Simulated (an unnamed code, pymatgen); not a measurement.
# An unknown phase: cell and symmetry from its lines

A single-phase powder gives the lines below with neutrons of λ = 1 Å. Its formula is MgPdS3. Its calculated density is 3.66 g/cm³.

The pattern is calculated, not measured: kinematic powder neutron diffraction, constant wavelength, bound coherent scattering lengths of natural elements, Lorentz factor 1/(sin² θ cos θ), nuclear scattering alone (pymatgen; isotropic B of 0.42 Å² (Pd), 0.49 Å² (S) and 0.53 Å² (Mg)). Listed are lines of intensity 1 or more between 0° and 80°, the first 28.

```csv
2θ (°),d (Å),I
12.244,4.6885,11.9
17.349,3.3152,73.2
21.289,2.7069,29.0
24.630,2.3442,100.0
27.592,2.0967,9.4
30.286,1.9141,47.9
35.112,1.6576,98.1
37.318,1.5628,6.5
39.418,1.4826,28.3
41.428,1.4136,22.4
43.361,1.3534,42.8
45.227,1.3003,3.6
47.035,1.2530,39.7
50.501,1.1721,23.7
52.170,1.1371,5.5
53.803,1.1051,22.8
55.402,1.0756,12.4
56.970,1.0484,74.7
58.511,1.0231,4.5
60.028,0.9996,12.3
62.994,0.9570,61.4
64.447,0.9377,2.4
65.883,0.9195,30.9
67.303,0.9023,11.1
70.101,0.8706,4.9
71.481,0.8560,17.7
74.210,0.8288,22.6
75.560,0.8162,2.9
```

Q: What are the crystal system, the lattice parameters and the possible space groups?

Take 1/d² = (2 sin θ/λ)² for each line. The values are whole multiples N of one number, 0.045493 Å⁻², so the metric is cubic with N = h² + k² + l².

```
2θ (°)  1/d² (Å⁻²)   N       hkl  a = d√N (Å)
12.244     0.04549   1       100       4.6884
17.349     0.09099   2       110       4.6884
21.289     0.13648   3       111       4.6884
24.630     0.18196   4       200       4.6885
27.592     0.22746   5       210       4.6884
30.286     0.27296   6       211       4.6884
35.112     0.36394   8       220       4.6884
37.318     0.40943   9  221, 300       4.6885
39.418     0.45493  10       310       4.6884
41.428     0.50042  11       311       4.6884
43.361     0.54592  12       222       4.6884
45.227     0.59140  13       320       4.6885
47.035     0.63690  14       321       4.6885
50.501     0.72787  16       400       4.6885
52.170     0.77336  17  322, 410       4.6885
53.803     0.81887  18  411, 330       4.6884
55.402     0.86437  19       331       4.6884
56.970     0.90984  20       420       4.6885
58.511     0.95533  21       421       4.6885
60.028     1.00085  22       332       4.6884
62.994     1.09183  24       422       4.6884
64.447     1.13731  25  430, 500       4.6885
65.883     1.18280  26  431, 510       4.6885
67.303     1.22828  27  511, 333       4.6885
70.101     1.31927  29  432, 520       4.6885
71.481     1.36476  30       521       4.6885
74.210     1.45578  32       440       4.6884
75.560     1.50127  33  522, 441       4.6884
```

Cell: a = 4.6885 Å; volume 103.1 Å³.

In the true structure no condition holds for general hkl: the lattice is primitive. The space group sets no further condition on zones or rows. Absences alone leave P23, Pm-3, P432, P-43m and Pm-3m; intensities must choose among them.

Z = ρV/(1.6605 M) = 3.66 × 103.1/(1.6605 × 226.92) = 1.00, so Z = 1.

Structure used (MgPdS3, Pm-3m (no. 221)):

```csv
site,atom,x,y,z
1b,Pd,1/2,1/2,1/2
3c,S,1/2,0,1/2
1a,Mg,0,0,0
```

A made-up structure: cell and coordinates come from a r2SCAN relaxation of a made-up starting structure.

Wall times of the underlying runs (MgPdS3), all on 4 threads of Arm Neoverse V2, shared host:

| program | run | level | atoms | k-mesh | cutoff | wall time |
| --- | --- | --- | --- | --- | --- | --- |
| pymatgen | neutron powder pattern | – | – | – | – | 1.2 s |
| unnamed code | cell relaxation | r2SCAN | 5 | 6×6×6 | 500 eV | 9.9 s |

[Logs are printed without paths, hosts, clocks, repeated set-up lines and the standing remarks that a program may print on its own settings, such as how far it seeks lower states.]

[A formula made up here can match a known compound.]
